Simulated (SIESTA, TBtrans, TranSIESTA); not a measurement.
# Ag chain with CO on top of one atom: electron transport, part 2 of 4

Which level of theory is enough for the transmission of Ag chain with CO on top of one atom? The current runs along the third cell vector; the first and last atoms are layers of the leads.

SIESTA 5.4.2, TranSIESTA 5.4.2 and TBtrans 5.4.2; PBE, numerical atomic orbitals (DZP), PseudoDojo norm-conserving files converted to PSML; other levels are named step by step (the session's first sound run).

So far. Step 2 (The electrode): SIESTA lists orbital radii in bohr. The longest on the lead's atoms, 6.90 bohr, is 3.65 Å, so two such orbitals overlap up to 7.30 Å; the nearest atoms of layers two apart are 10.64 Å apart. The projectors of the pseudopotentials let the Hamiltonian reach a little farther than the overlap. Step 3 (Self-consistent junction, 0 V, case PBE, DZP): The open region is not held to a fixed charge; it ends 0.020 electron under neutrality, which is small.

**4. Transmission at zero bias, case PBE, DZP**

This step: PBE, numerical atomic orbitals (DZP), PseudoDojo norm-conserving files converted to PSML; open system by non-equilibrium Green functions (TBtrans 5.4.2).

With the Hamiltonian fixed, the transmission follows on an energy grid along the real axis; no further self-consistency is needed.

Input file TBT.fdf:

```
TS.Voltage 0 eV
%block TBT.k
  1 0 0 0.0
  0 1 0 0.0
  0 0 1 0.0
%endblock TBT.k
%block TBT.Contour.line
  from -2.0125 eV to 2.0125 eV
  delta 0.025 eV
  method mid-rule
%endblock TBT.Contour.line
TBT.T.Bulk true
TBT.DOS.Gf true
TBT.T.Eig 3
TBT.Elecs.Eta 0.0001 eV
TBT.DOS.A true
TBT.Current.Orb true
%include DEV.fdf
```

On the command line:

```
$ OMP_NUM_THREADS=1 mpirun -n 2 tbtrans TBT.fdf > dzp.tbt0.out
```

The program printed:

```text
[set-up: chosen lines alone; mixer, timer, moment and ruler lines and repeats of a warning are left out throughout]
                           *  WELCOME TO TBtrans  *
reinit: Reading from file TBT.fdf
reinit: System Label: DEV
tbt: Number of transport k-points = 1
tbt: Electronic temperature (reference)             =  300.0000 K
tbt: No applied bias
tbt:           >> Electrodes <<
tbt: >> Left
tbt:   Chemical shift                               =    0.000000 eV
tbt:   Electronic temperature                       =  300.000000 K
tbt:   Electrode self-energy imaginary Eta          =  0.1000E-03 eV
tbt: >> Right
tbt:   Chemical shift                               =    0.000000 eV
tbt:   Electronic temperature                       =  300.000000 K
tbt:   Electrode self-energy imaginary Eta          =  0.1000E-03 eV
ts:              >> TBtrans contour <<
 Left principal cell is perfect!
 Right principal cell is perfect!
Region (7): [A]-device
  [ 4 -- 10 ]
  [ 1 -- 3 ]
  [ 4 -- 5 ]
  [ 11 -- 13 ]
  [ 9 -- 10 ]
Region (4): [TRI] device region
tbt: [memory] sum of electrode and sparse: 865.488 kB
tbt: Estimated file size of DEV.TBT.nc: 5.604 MB
[...]
Currents (ensure entire Fermi function window):
Left -> Right, V [V] / I [A]:  0.00000     V /  0.00000     A
Left -> Right, V [V] / P [W]:  0.00000     V /  0.00000     W
```

Run time: 2.5 s. Hardware: 2 MPI ranks of Arm Neoverse V1, shared host; peak memory 0.18 GiB.

This step gave:

| Quantity | Value |
| --- | --- |
| transmission at the Fermi level | 0.09855 |
| open channels of the lead | 0.9997 |
| conductance | 0.1002 G₀ |
| thermopower | 50.99 μV/K |

One spin; set to 0 where a lead has no channel. Transmission against energy, zero at the Fermi level:

```
energy (eV)  transmission
     -2.000         0.602
     -1.900         0.398
     -1.800         0.219
     -1.700        0.0944
     -1.600        0.0258
     -1.500       0.00368
     -1.400             0
     -1.300             0
     -1.200             0
     -1.100         0.974
     -1.000         0.437
     -0.900         0.358
     -0.800         0.348
     -0.700         0.357
     -0.600         0.368
     -0.500         0.369
     -0.400         0.352
     -0.300         0.314
     -0.200         0.253
     -0.100         0.176
      0.000        0.0986
      0.100        0.0375
      0.200       0.00509
      0.300       0.00171
      0.400        0.0189
      0.500        0.0461
      0.600        0.0748
      0.700        0.0999
      0.800         0.119
      0.900         0.130
      1.000         0.134
      1.100         0.131
      1.200         0.121
      1.300         0.106
      1.400        0.0872
      1.500        0.0659
      1.600        0.0444
      1.700        0.0250
      1.800        0.0100
      1.900       0.00140
      2.000        7.9e-4
```

Mulliken DOS an atom, one spin over height of the atomic layer and energy from the Fermi level.

Ten even steps from '0' (0.00 states/eV) to '9' (1.99 states/eV), each cell a mean:
```
00000
00000
00000
00000
00100
00000
00000
00000
10001
10101
00100
01110
01010
01010
12021
22022
64046
21012
00000
20002
83038
95059
```
Columns: height of the atomic layer (Å) from 9.31 to 19.9; rows upwards: energy from the Fermi level (eV) from -2 to 2.

One spin. Table of open channels of the lead by energy, zero at the Fermi level:

```csv
energy (eV),open channels of the lead
-2.000,3.00
-1.800,3.00
-1.600,0.999
-1.400,7.3e-8
-1.200,1.5e-8
-1.000,0.999
-0.800,0.999
-0.600,0.999
-0.400,1.000
-0.200,1.000
0.000,1.000
0.200,1.000
0.400,1.000
0.600,1.000
0.800,1.000
1.000,1.000
1.200,1.000
1.400,1.000
1.600,1.000
1.800,1.000
2.000,1.000
```

The density of states, device has structure finer than the step of the table below, so its rows give means over 0.1 eV, whole bins alone (the curve runs from -2 to 2 eV). Peaks (eV: height): -1.10: 10.5, 1.20: 2.37.

One spin; device region. The density of states, device by energy, zero at the Fermi level; means over each step:

energy (eV), density of states, device (states/eV) and a bar:
```
     -1.9        6.2 ##############################
     -1.8        5.4 ##########################
     -1.7        4.0 ###################
     -1.6        1.9 #########
     -1.5        0.7 ####
     -1.4        0.0 
     -1.3        0.0 
     -1.2        0.0 
     -1.1        4.7 ######################
     -1.0        3.7 ##################
     -0.9        2.6 ############
     -0.8        2.1 ##########
     -0.7        1.7 ########
     -0.6        1.5 #######
     -0.5        1.4 #######
     -0.4        1.3 ######
     -0.3        1.3 ######
     -0.2        1.3 ######
     -0.1        1.3 ######
      0.0        1.4 #######
      0.1        1.4 #######
      0.2        1.4 #######
      0.3        1.3 ######
      0.4        1.3 ######
      0.5        1.2 ######
      0.6        1.1 #####
      0.7        1.1 #####
      0.8        1.0 #####
      0.9        0.9 #####
      1.0        0.9 ####
      1.1        0.9 ####
      1.2        1.2 ######
      1.3        0.8 ####
      1.4        0.8 ####
      1.5        0.8 ####
      1.6        0.8 ####
      1.7        0.8 ####
      1.8        0.7 ####
      1.9        0.7 ####
```

The eigenchannel transmission by energy, zero at the Fermi level:

| energy (eV) | channel 1 | channel 2 | channel 3 |
| --- | --- | --- | --- |
| -2.000 | 0.480 | 0.0698 | 0.0519 |
| -1.900 | 0.331 | 0.0378 | 0.0294 |
| -1.800 | 0.187 | 0.0177 | 0.0146 |
| -1.700 | 0.0834 | 0.00581 | 0.00511 |
| -1.600 | 0.0258 | 1.8e-9 | 1.8e-9 |
| -1.500 | 0.00368 | 3.7e-11 | 3.1e-11 |
| -1.400 | 3.5e-10 | 6.8e-12 | 4.6e-12 |
| -1.300 | 1.7e-10 | 2.5e-12 | 1.2e-12 |
| -1.200 | 2.4e-9 | 1.1e-12 | 4.0e-13 |
| -1.100 | 0.974 | 5.5e-13 | 3.4e-13 |
| -1.000 | 0.437 | 3.5e-13 | 2.9e-13 |
| -0.900 | 0.358 | 3.5e-13 | 1.7e-13 |
| -0.800 | 0.348 | 3.6e-13 | 1.1e-13 |
| -0.700 | 0.357 | 3.6e-13 | 7.9e-14 |
| -0.600 | 0.368 | 3.6e-13 | 6.2e-14 |
| -0.500 | 0.369 | 3.6e-13 | 5.3e-14 |
| -0.400 | 0.352 | 3.6e-13 | 5.0e-14 |
| -0.300 | 0.314 | 3.5e-13 | 5.1e-14 |
| -0.200 | 0.253 | 3.5e-13 | 5.9e-14 |
| -0.100 | 0.176 | 3.5e-13 | 7.8e-14 |
| 0.000 | 0.0986 | 3.4e-13 | 1.3e-13 |
| 0.100 | 0.0375 | 3.4e-13 | 2.9e-13 |
| 0.200 | 0.00509 | 1.8e-12 | 3.3e-13 |
| 0.300 | 0.00171 | 4.6e-12 | 3.2e-13 |
| 0.400 | 0.0189 | 4.2e-13 | 2.7e-13 |
| 0.500 | 0.0461 | 3.4e-13 | 1.1e-13 |
| 0.600 | 0.0748 | 3.3e-13 | 6.1e-14 |
| 0.700 | 0.0999 | 3.2e-13 | 4.1e-14 |
| 0.800 | 0.119 | 3.2e-13 | 3.1e-14 |
| 0.900 | 0.130 | 3.1e-13 | 2.7e-14 |
| 1.000 | 0.134 | 3.1e-13 | 2.6e-14 |
| 1.100 | 0.131 | 3.0e-13 | 8.7e-14 |
| 1.200 | 0.121 | 4.4e-10 | 3.0e-13 |
| 1.300 | 0.106 | 2.9e-13 | 9.9e-14 |
| 1.400 | 0.0872 | 2.9e-13 | 5.0e-14 |
| 1.500 | 0.0659 | 2.8e-13 | 7.5e-14 |
| 1.600 | 0.0444 | 2.8e-13 | 1.3e-13 |
| 1.700 | 0.0250 | 3.2e-13 | 2.4e-13 |
| 1.800 | 0.0100 | 8.9e-13 | 2.6e-13 |
| 1.900 | 0.00140 | 7.9e-12 | 2.6e-13 |
| 2.000 | 7.9e-4 | 1.8e-11 | 2.5e-13 |

The conductance is 0.100 G0. At the Fermi level one eigenchannel carries it, with T = 0.099. The thermopower is positive, since T(E) falls through the Fermi level. By hand: With G0 = 2e²/h = 77.48 µS, G = 0.100 × 77.48 µS = 7.76 µS, a resistance of 129 kΩ. Mott's formula S = −(π²k²T/3e) d ln T/dE has the factor 7.33 µV/K × eV at 300 K; T(−0.05 eV) = 0.1365 and T(+0.05 eV) = 0.06493 give a slope of -7.43 per eV and S ≈ 54.4 µV/K, against 51.0 from the full integral. The shot noise follows from the channels: F = ΣT(1 − T)/ΣT = 0.0888 / 0.0986 = 0.90.

**5. Self-consistent junction, 0 V, case basis SZ**

This step: PBE, numerical atomic orbitals (SZ), PseudoDojo norm-conserving files converted to PSML; open system by non-equilibrium Green functions (TranSIESTA 5.4.2).

Changed here: basis SZ. A smaller basis is cheaper as a rule and a larger one more complete; the conductance shows what that is worth. The electrode was run again at this level first.

Input file DEV.fdf:

```
SystemLabel DEV
NumberOfAtoms 13
NumberOfSpecies 3
%block ChemicalSpeciesLabel
  1 47 Ag
  2 6 C
  3 8 O
%endblock ChemicalSpeciesLabel
LatticeConstant 1.0 Ang
%block LatticeVectors
  9.000000 0.000000 0.000000
  0.000000 9.000000 0.000000
  0.000000 0.000000 29.260000
%endblock LatticeVectors
AtomicCoordinatesFormat Ang
%block AtomicCoordinatesAndAtomicSpecies
  4.500000 4.500000 1.330000 1
  4.500000 4.500000 3.990000 1
  4.500000 4.500000 6.650000 1
  4.500000 4.500000 9.310000 1
  4.500000 4.500000 11.970000 1
  4.500000 4.500000 14.630000 1
  6.314200 4.500000 14.630000 2
  7.474200 4.500000 14.630000 3
  4.500000 4.500000 17.290000 1
  4.500000 4.500000 19.950000 1
  4.500000 4.500000 22.610000 1
  4.500000 4.500000 25.270000 1
  4.500000 4.500000 27.930000 1
%endblock AtomicCoordinatesAndAtomicSpecies
XC.Functional GGA
XC.Authors PBE
PAO.BasisSize SZ
PAO.EnergyShift 0.01 Ry
PAO.SplitNorm 0.15
Mesh.Cutoff 300 Ry
ElectronicTemperature 300 K
Spin non-polarized
MaxSCFIterations 200
SCF.MustConverge true
SCF.DM.Tolerance 0.002
SCF.H.Tolerance 0.03 eV
TS.SCF.DM.Tolerance 0.0001
TS.SCF.H.Tolerance 2.205e-04 Ry
SCF.Mixer.Method Pulay
SCF.Mixer.Weight 0.1
SCF.Mixer.History 10
WriteMullikenPop 1
%block kgrid.MonkhorstPack
  1 0 0 0.0
  0 1 0 0.0
  0 0 6 0.0
%endblock kgrid.MonkhorstPack
%block TS.Elecs
  Left
  Right
%endblock TS.Elecs
%block TS.Elec.Left
  HS ELEC.TSHS
  DM-init bulk
  chemical-potential Left
  semi-inf-direction -A3
  electrode-position 1
  bulk true
  Eta 0.0001 eV
  Out-of-core true
  tbt.Out-of-core false
%endblock TS.Elec.Left
%block TS.Elec.Right
  HS ELEC.TSHS
  DM-init bulk
  chemical-potential Right
  semi-inf-direction +A3
  electrode-position end -1
  bulk true
  Eta 0.0001 eV
  Out-of-core true
  tbt.Out-of-core false
%endblock TS.Elec.Right
%block TS.ChemPots
  Left
  Right
%endblock TS.ChemPots
%block TS.ChemPot.Left
  mu V/2
  contour.eq
    begin
      C-Left
      T-Left
    end
%endblock TS.ChemPot.Left
%block TS.Contour.C-Left
  part circle
  from -110.0 eV + V/2 to -10 kT + V/2
  points 40
  method g-legendre
%endblock TS.Contour.C-Left
%block TS.Contour.T-Left
  part tail
  from prev to inf
  points 10
  method g-fermi
%endblock TS.Contour.T-Left
%block TS.ChemPot.Right
  mu -V/2
  contour.eq
    begin
      C-Right
      T-Right
    end
%endblock TS.ChemPot.Right
%block TS.Contour.C-Right
  part circle
  from -110.0 eV - V/2 to -10 kT - V/2
  points 40
  method g-legendre
%endblock TS.Contour.C-Right
%block TS.Contour.T-Right
  part tail
  from prev to inf
  points 10
  method g-fermi
%endblock TS.Contour.T-Right
TS.Elecs.Neglect.Principal true
TS.Contours.Eq.Pole 2.5 eV
%block TS.Contours.nEq
  neq
%endblock TS.Contours.nEq
%block TS.Contour.nEq.neq
  part line
  from -|V|/2 - 5 kT to |V|/2 + 5 kT
  delta 0.02 eV
  method mid-rule
%endblock TS.Contour.nEq.neq
SaveElectrostaticPotential true
DM.UseSaveDM true
SolutionMethod transiesta
TS.Voltage 0 eV
TS.SCF.dQ.Converge false
TS.Contours.nEq.Eta 0.005 eV
```

On the command line:

```
$ OMP_NUM_THREADS=1 mpirun -n 2 siesta DEV.fdf > sz.scf0.out
```

The program printed:

```text
[...]
initatomlists: Number of atoms, orbitals, and projectors:     13   118   219
siesta: k-grid: Number of k-points = 4
ts: Voltage                                         =    0.0000 Volts
Attempting to read DM, EDM from TSDE file... Failed...
Attempting to read DM from file... Failed...
InitMesh: MESH = 96 x 96 x 320 = 2949120
[...]
iscf     Eharris(eV)        E_KS(eV)     FreeEng(eV)     dDmax    Ef(eV) dHmax(eV)
[...]
ts-scf:    9   -55528.877638   -55528.887307   -55528.887307  0.000849 -2.570828  0.035232
[...]
ts-q:   104.721    56.775     0.225    56.775     0.225 -0.529E-01
ts-scf:   12   -55528.895427   -55528.895569   -55528.895569  0.000031 -2.570828  0.000900
[...]
SCF Convergence by DM+H criterion
max |DM_out - DM_in|         :     0.0000311267
max |H_out - H_in|      (eV) :     0.0008995440
     Q(TS) - Q(dev)          :    -0.0529229764
SCF cycle converged after 12 iterations
Total charge                  [Q]  :    218.94708
Excess charge                [dQ]  : -5.29230E-02
siesta:         Total =  -46950.544586
siesta:         Fermi =      -2.570828
dhscf: Vacuum level (max, mean) =    0.159721   -0.080525 eV
Job completed
```

The job ended after 34 s (2 MPI ranks; peak memory 0.67 GiB).

The open region is not held to a fixed charge; it ends 0.053 electron under neutrality, which can shift levels. The largest force on an atom between the electrode layers and over 3 Å from them is 15 eV/Å, so this geometry lies far from its minimum at this level.

**6. T(E) at 0 V, case basis SZ**

This step: PBE, numerical atomic orbitals (SZ), PseudoDojo norm-conserving files converted to PSML; open system by non-equilibrium Green functions (TBtrans 5.4.2).

TBT.fdf is that of step 4.

On the command line:

```
$ OMP_NUM_THREADS=1 mpirun -n 2 tbtrans TBT.fdf > sz.tbt0.out
```

The program printed:

```text
[set-up: chosen lines alone; mixer, timer, moment and ruler lines and repeats of a warning are left out throughout]
                           *  WELCOME TO TBtrans  *
reinit: Reading from file TBT.fdf
reinit: System Label: DEV
tbt: Number of transport k-points = 1
tbt: Electronic temperature (reference)             =  300.0000 K
tbt: No applied bias
tbt:           >> Electrodes <<
tbt: >> Left
tbt:   Chemical shift                               =    0.000000 eV
tbt:   Electronic temperature                       =  300.000000 K
[...]
tbt:   Electronic temperature                       =  300.000000 K
tbt:   Electrode self-energy imaginary Eta          =  0.1000E-03 eV
ts:              >> TBtrans contour <<
 Left principal cell is perfect!
 Right principal cell is perfect!
Region (7): [A]-device
  [ 4 -- 10 ]
  [ 1 -- 3 ]
  [ 4 -- 5 ]
  [ 11 -- 13 ]
  [ 9 -- 10 ]
Region (3): [TRI] device region
tbt: [memory] sum of electrode and sparse: 227.352 kB
tbt: Estimated file size of DEV.TBT.nc: 1.403 MB
[...]
Currents (ensure entire Fermi function window):
Left -> Right, V [V] / I [A]:  0.00000     V /  0.00000     A
Left -> Right, V [V] / P [W]:  0.00000     V /  0.00000     W
```

It took 0.99 s on 2 MPI ranks; peak memory 0.19 GiB.

One spin. The transmission by energy, zero at the Fermi level:

| energy (eV) | transmission |
| --- | --- |
| -2.000 | 0.530 |
| -1.900 | 0.522 |
| -1.800 | 0.521 |
| -1.700 | 0.522 |
| -1.600 | 0.517 |
| -1.500 | 0.484 |
| -1.425 | 0.611 |
| -1.400 | 0.444 |
| -1.300 | 0.333 |
| -1.200 | 0.167 |
| -1.100 | 0.750 |
| -1.000 | 0.468 |
| -0.900 | 0.418 |
| -0.800 | 0.420 |
| -0.700 | 0.418 |
| -0.600 | 0.393 |
| -0.500 | 0.336 |
| -0.400 | 0.311 |
| -0.300 | 0.258 |
| -0.200 | 0.197 |
| -0.100 | 0.137 |
| 0.000 | 0.0882 |
| 0.100 | 0.0530 |
| 0.200 | 0.0312 |
| 0.300 | 0.0199 |
| 0.400 | 0.0163 |
| 0.500 | 0.0193 |
| 0.600 | 0.0318 |
| 0.700 | 0.0610 |
| 0.800 | 0.118 |
| 0.900 | 0.213 |
| 1.000 | 0.344 |
| 1.100 | 0.491 |
| 1.200 | 0.630 |
| 1.300 | 0.743 |
| 1.400 | 0.825 |
| 1.500 | 0.881 |
| 1.600 | 0.918 |
| 1.700 | 0.943 |
| 1.800 | 0.959 |
| 1.900 | 0.969 |
| 2.000 | 0.976 |

The conductance is 0.0897 G0, 10 % under that of the case PBE, DZP. At the Fermi level one eigenchannel carries it, with T = 0.088. The thermopower is positive, since T(E) falls through the Fermi level.

**7. The junction at zero bias, case basis SZP**

This step: PBE, numerical atomic orbitals (SZP), PseudoDojo norm-conserving files converted to PSML; open system by non-equilibrium Green functions (TranSIESTA 5.4.2).

Changed here: basis SZP. A smaller basis is cheaper as a rule and a larger one more complete; the conductance shows what that is worth. The electrode was run again at this level first.

Edit DEV.fdf of step 5 so:

```diff
@@ -32,3 +32,3 @@
 XC.Authors PBE
-PAO.BasisSize SZ
+PAO.BasisSize SZP
 PAO.EnergyShift 0.01 Ry
```

On the command line:

```
$ OMP_NUM_THREADS=1 mpirun -n 2 siesta DEV.fdf > szp.scf0.out
```

The program printed:

```text
[...]
initatomlists: Number of atoms, orbitals, and projectors:     13   161   219
siesta: k-grid: Number of k-points = 4
ts: Voltage                                         =    0.0000 Volts
Attempting to read DM, EDM from TSDE file... Failed...
Attempting to read DM from file... Failed...
InitMesh: MESH = 96 x 96 x 320 = 2949120
[...]
iscf     Eharris(eV)        E_KS(eV)     FreeEng(eV)     dDmax    Ef(eV) dHmax(eV)
[...]
ts-scf:    6   -55418.634479   -55418.621332   -55418.621332  0.000640 -3.585494  0.008889
[...]
ts-q:   104.562    56.582     0.427    56.582     0.427 -0.214E-02
ts-scf:    9   -55418.625247   -55418.625097   -55418.625097  0.000074 -3.585494  0.001239
[...]
SCF Convergence by DM+H criterion
max |DM_out - DM_in|         :     0.0000738135
max |H_out - H_in|      (eV) :     0.0012391791
     Q(TS) - Q(dev)          :    -0.0021413726
SCF cycle converged after 9 iterations
Total charge                  [Q]  :    218.99786
Excess charge                [dQ]  : -2.14137E-03
siesta:         Total =  -46967.198694
siesta:         Fermi =      -3.585494
dhscf: Vacuum level (max, mean) =    0.115592   -0.005644 eV
Job completed
```

The job ended after 31 s (2 MPI ranks; peak memory 0.72 GiB).

The open region is not held to a fixed charge; it ends 0.0021 electron under neutrality, which is small. The largest force on an atom between the electrode layers and over 3 Å from them is 7.0 eV/Å, so this geometry lies far from its minimum at this level.

**8. T(E) at 0 V, case basis SZP**

This step: PBE, numerical atomic orbitals (SZP), PseudoDojo norm-conserving files converted to PSML; open system by non-equilibrium Green functions (TBtrans 5.4.2).

TBT.fdf is that of step 6.

On the command line:

```
$ OMP_NUM_THREADS=1 mpirun -n 2 tbtrans TBT.fdf > szp.tbt0.out
```

The program printed:

```text
[set-up: chosen lines alone; mixer, timer, moment and ruler lines and repeats of a warning are left out throughout]
                           *  WELCOME TO TBtrans  *
reinit: Reading from file TBT.fdf
reinit: System Label: DEV
tbt: Number of transport k-points = 1
tbt: Electronic temperature (reference)             =  300.0000 K
tbt: No applied bias
tbt:           >> Electrodes <<
tbt: >> Left
tbt:   Chemical shift                               =    0.000000 eV
tbt:   Electronic temperature                       =  300.000000 K
[...]
tbt:   Electronic temperature                       =  300.000000 K
tbt:   Electrode self-energy imaginary Eta          =  0.1000E-03 eV
ts:              >> TBtrans contour <<
 Left principal cell is perfect!
 Right principal cell is perfect!
Region (7): [A]-device
  [ 4 -- 10 ]
  [ 1 -- 3 ]
  [ 4 -- 5 ]
  [ 11 -- 13 ]
  [ 9 -- 10 ]
Region (3): [TRI] device region
tbt: [memory] sum of electrode and sparse: 449.480 kB
tbt: Estimated file size of DEV.TBT.nc: 2.990 MB
[...]
Currents (ensure entire Fermi function window):
Left -> Right, V [V] / I [A]:  0.00000     V /  0.00000     A
Left -> Right, V [V] / P [W]:  0.00000     V /  0.00000     W
```

Run time: 1.4 s. Hardware: 2 MPI ranks; peak memory 0.19 GiB.

One spin; set to 0 where a lead has no channel. The transmission by energy, zero at the Fermi level:

energy (eV), transmission and a bar:
```
   -2.000       1.20 ##############################
   -1.900       1.14 ############################
   -1.800       1.03 ##########################
   -1.700       0.84 #####################
   -1.600       0.66 ################
   -1.500       0.46 ############
   -1.400       0.28 #######
   -1.300       0.14 ###
   -1.200       0.05 #
   -1.100       0.01 
   -1.000       0.00 
   -0.925       0.95 ########################
   -0.900       0.70 ##################
   -0.800       0.43 ###########
   -0.700       0.40 ##########
   -0.600       0.41 ##########
   -0.500       0.43 ###########
   -0.400       0.43 ###########
   -0.300       0.41 ##########
   -0.200       0.36 #########
   -0.100       0.28 #######
    0.000       0.18 #####
    0.100       0.10 ##
    0.200       0.04 #
    0.300       0.01 
    0.400       0.00 
    0.500       0.00 
    0.600       0.01 
    0.700       0.02 
    0.800       0.02 
    0.900       0.01 
    1.000       0.01 
    1.100       0.00 
    1.200       0.00 
    1.300       0.00 
    1.400       0.00 
    1.500       0.02 
    1.600       0.03 #
    1.700       0.06 #
    1.800       0.09 ##
    1.900       0.13 ###
    2.000       0.16 ####
```

The conductance is 0.182 G0, 1.8 times that of the case PBE, DZP. At the Fermi level one eigenchannel carries it, with T = 0.18. The thermopower is positive, since T(E) falls through the Fermi level.

(Continued in part 3 of 4.)

[Logs are printed without paths, hosts, clocks, repeated set-up lines and the standing remarks that a program may print on its own settings, such as how far it seeks lower states.]

[Hosts, paths, dates, database ids (printed as entryN), source tags and the programs' standing remarks are cut or masked in the printed files.]

[The hand estimate by Mott's formula is printed only where it lies within 25 % of the full integral.]
